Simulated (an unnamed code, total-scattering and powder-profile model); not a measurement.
**The PDF of LiAgBr₃**

Space group Cm (no. 8), a = 7.6593 Å, b = 7.3724 Å, c = 5.3107 Å, β = 92.81°.

| site | atom | x | y | z |
| --- | --- | --- | --- | --- |
| 2a | Ag | 0.4686 | 0 | 0.5236 |
| 4b | Br | 0.7129 | 0.7459 | 0.5328 |
| 2a | Br | 0.4598 | 0 | 0.0253 |
| 2a | Li | 0.1462 | 0 | 0.8486 |

A made-up structure: cell and coordinates come from a PBEsol relaxation of a made-up starting structure.

G(r) = 4πr[ρ(r) − ρ₀] is calculated in real space: each pair gives a Gaussian of variance (Ui + Uj)(1 − δ₂/r² + Qbroad²r²) and weight bi bj/⟨b⟩², damped by exp(−(Qdamp r)²/2) and cut at Qmax. Settings: neutron weights, Uiso Ag 0.0068, Br 0.0079, Li 0.0165 Å², Qmax 35 Å⁻¹, Qdamp 0.01 Å⁻¹, Qbroad 0.017 Å⁻¹, δ₂ 2 Å², r up to 12.0 Å.

Predict G(r) up to 12 Å.

| maximum (Å) | G (Å⁻²) | heaviest pairs near it |
| --- | --- | --- |
| 2.66 | 4.3 | Ag–Br 2.646 to 2.671 Å, 6 per Ag on average; Br–Li 2.537 Å, 1 per Br on average (negative weight) |
| 3.76 | 5.2 | Br–Br 3.636 to 3.830 Å, 7.3 per Br on average |

Weights bi bj/⟨b⟩² an atom pair: Ag–Ag 1.47, Ag–Br 1.69, Ag–Li -0.47, Br–Br 1.94, Br–Li -0.54, Li–Li 0.15.

Pairs of Li with the other elements have negative weight and lower G where they fall. Further pairs under 3.3 Å, not among the heaviest above: Ag–Li 3.081 Å, 1 per Ag.

Maxima of clear prominence from the shortest distance on, r in Å (G in Å⁻²): 2.66 (4.3), 3.76 (5.2), 5.31 (2.7), 5.94 (3.9), 6.45 (3.8), 7.85 (2.5), 8.35 (2.0), 9.10 (-1.4), 9.78 (4.1), 10.89 (2.7).

```text
 0.90  -0.38   1.05  -0.44   1.20  -0.50   1.35  -0.57
 1.50  -0.63   1.65  -0.69   1.80  -0.76   1.95  -0.82
 2.10  -0.88   2.25  -1.01   2.40  -1.19   2.55   1.57
 2.70   3.91   2.85  -0.23   3.00  -1.39   3.15  -1.48
 3.30  -1.40   3.45  -0.70   3.60   2.23   3.75   5.16
 3.90   2.36   4.05  -1.93   4.20  -2.70   4.35  -2.29
 4.50  -1.99   4.65  -1.96   4.80  -2.06   4.95  -2.24
 5.10  -1.44   5.25   2.00   5.40   1.39   5.55  -1.68
 5.70  -0.56   5.85   3.00   6.00   3.47   6.15   0.80
 6.30   1.40   6.45   3.76   6.60   1.48   6.75  -0.70
 6.90  -2.39   7.05  -3.00   7.20  -2.17   7.35   0.14
 7.50   0.28   7.65   1.30   7.80   2.38   7.95   1.90
 8.10   0.44   8.25   1.45   8.40   1.92   8.55  -0.36
 8.70  -3.18   8.85  -3.68   9.00  -2.14   9.15  -1.59
 9.30  -1.81   9.45  -0.36   9.60   1.02   9.75   4.02
 9.90   2.15  10.05  -0.93  10.20  -1.52  10.35  -3.15
10.50  -3.26  10.65  -0.51  10.80   2.08  10.95   2.49
11.10   1.48  11.25   0.35  11.40  -0.56  11.55  -0.57
11.70   0.11  11.85   0.21  12.00   3.87
```
(pairs of r in Å and G in Å⁻²)

Partial contributions at the maxima (each with its share of the baseline):

| r (Å) | Ag-Ag | Ag-Br | Ag-Li | Br-Br | Br-Li | Li-Li |
| --- | --- | --- | --- | --- | --- | --- |
| 2.65 | -0.1 | 5.4 | 0.0 | -0.8 | -0.4 | 0.0 |
| 3.75 | -0.1 | -0.6 | 0.1 | 5.7 | 0.1 | 0.0 |
| 5.30 | 1.0 | -0.9 | -0.2 | 2.7 | -0.1 | 0.1 |
| 5.95 | -0.1 | 5.8 | 0.1 | -1.7 | -0.1 | 0.0 |
| 6.45 | -0.2 | -1.1 | 0.0 | 4.9 | 0.1 | 0.0 |
| 7.85 | 0.0 | 4.1 | -0.1 | -1.5 | 0.0 | 0.0 |
| 8.35 | -0.2 | -0.4 | 0.0 | 2.5 | 0.2 | 0.0 |
| 9.10 | 0.4 | -1.4 | 0.0 | -0.2 | -0.2 | 0.0 |
| 9.80 | -0.2 | 0.7 | -0.1 | 4.1 | -0.3 | 0.0 |
| 10.90 | -0.2 | 4.5 | 0.1 | -2.0 | 0.3 | 0.0 |

Run time: 26 s on 4 threads of Intel Xeon Platinum 8488C (Sapphire Rapids), shared host (unnamed code, cell relaxation, PBEsol, LiAgBr3, 5 atoms, k-mesh 5×5×5, cutoff 420 eV).

[Logs are printed without paths, hosts, clocks, repeated set-up lines and the standing remarks that a program may print on its own settings, such as how far it seeks lower states.]

[A formula made up here can match a known compound.]
